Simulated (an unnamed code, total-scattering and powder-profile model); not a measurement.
# The PDF of Ni5Au

Space group F-43m (no. 216), a = 6.5410 Å.

| site | atom | x | y | z |
| --- | --- | --- | --- | --- |
| 4a | Au | 0 | 0 | 0 |
| 4d | Ni | 1/4 | 1/4 | 3/4 |
| 16e | Ni | 0.8754 | 0.3754 | 0.8754 |

A made-up structure: cell and coordinates come from a PBEsol relaxation of a made-up starting structure.

Simulated PDF in the usual small-box form: Gaussian pair peaks weighted by bi bj/⟨b⟩² (atomic numbers for X-rays), the baseline −4πρ₀r, resolution damping and a Fourier cut at Qmax. Settings: X-ray weights (bi = Z), Uiso Au 0.0076, Ni 0.0122 Å², Qmax 30 Å⁻¹, Qdamp 0.045 Å⁻¹, Qbroad 0.017 Å⁻¹, δ₂ 2.5 Å², r up to 10.0 Å.

Q: Where are the maxima of G(r), and which pairs make the first ones?

| maximum (Å) | G (Å⁻²) | heaviest pairs near it |
| --- | --- | --- |
| 2.31 | 1.1 | Ni–Ni 2.305 to 2.320 Å, 4.8 per Ni on average |
| 2.73 | 9.9 | Au–Ni 2.713 to 2.832 Å, 16 per Au on average; Ni–Ni 2.711 Å, 4.8 per Ni on average |
| 4.23 | 4.7 | Au–Ni 4.245 to 4.253 Å, 16 per Au on average; Ni–Ni 4.252 Å, 4.8 per Ni on average |

Weights bi bj/⟨b⟩² an atom pair: Au–Au 4.68, Au–Ni 1.66, Ni–Ni 0.59.

Maxima of clear prominence from the shortest distance on, r in Å (G in Å⁻²): 2.31 (1.1), 2.73 (9.9), 4.23 (4.7), 4.62 (5.5), 5.36 (3.3), 6.26 (8.0), 7.07 (4.7), 7.97 (5.6), 8.44 (5.7), 9.12 (0.0), 9.63 (3.0).

```text
 0.90  -0.97   1.05  -1.13   1.20  -1.29   1.35  -1.45
 1.50  -1.62   1.65  -1.77   1.80  -1.93   1.95  -2.07
 2.10  -1.63   2.25   0.64   2.40   0.41   2.55   2.13
 2.70   9.62   2.85   5.17   3.00  -1.69   3.15  -3.28
 3.30  -3.52   3.45  -3.67   3.60  -3.77   3.75  -3.31
 3.90  -1.39   4.05   1.55   4.20   4.62   4.35   2.73
 4.50   2.84   4.65   5.17   4.80  -1.09   4.95  -3.91
 5.10  -2.22   5.25   1.48   5.40   3.04   5.55  -1.58
 5.70  -5.17   5.85  -5.12   6.00  -1.75   6.15   5.07
 6.30   7.61   6.45   2.03   6.60  -2.57   6.75  -4.17
 6.90  -0.36   7.05   4.63   7.20   1.00   7.35  -5.20
 7.50  -5.94   7.65  -2.43   7.80   2.23   7.95   5.50
 8.10   2.70   8.25   0.83   8.40   5.33   8.55   2.38
 8.70  -4.66   8.85  -4.85   9.00  -1.23   9.15  -0.09
 9.30  -2.09   9.45  -1.73   9.60   2.75   9.75   0.14
 9.90  -4.05
```
(pairs of r in Å and G in Å⁻²)

Measured cost: 63 s on 4 threads of Intel Xeon Platinum 8488C (Sapphire Rapids), shared host (unnamed code, cell relaxation, PBEsol, spin-polarised, Ni5Au, 6 atoms, k-mesh 8×8×8, cutoff 420 eV).

[Logs are printed without paths, hosts, clocks, repeated set-up lines and the standing remarks that a program may print on its own settings, such as how far it seeks lower states.]

[A formula made up here can match a known compound.]
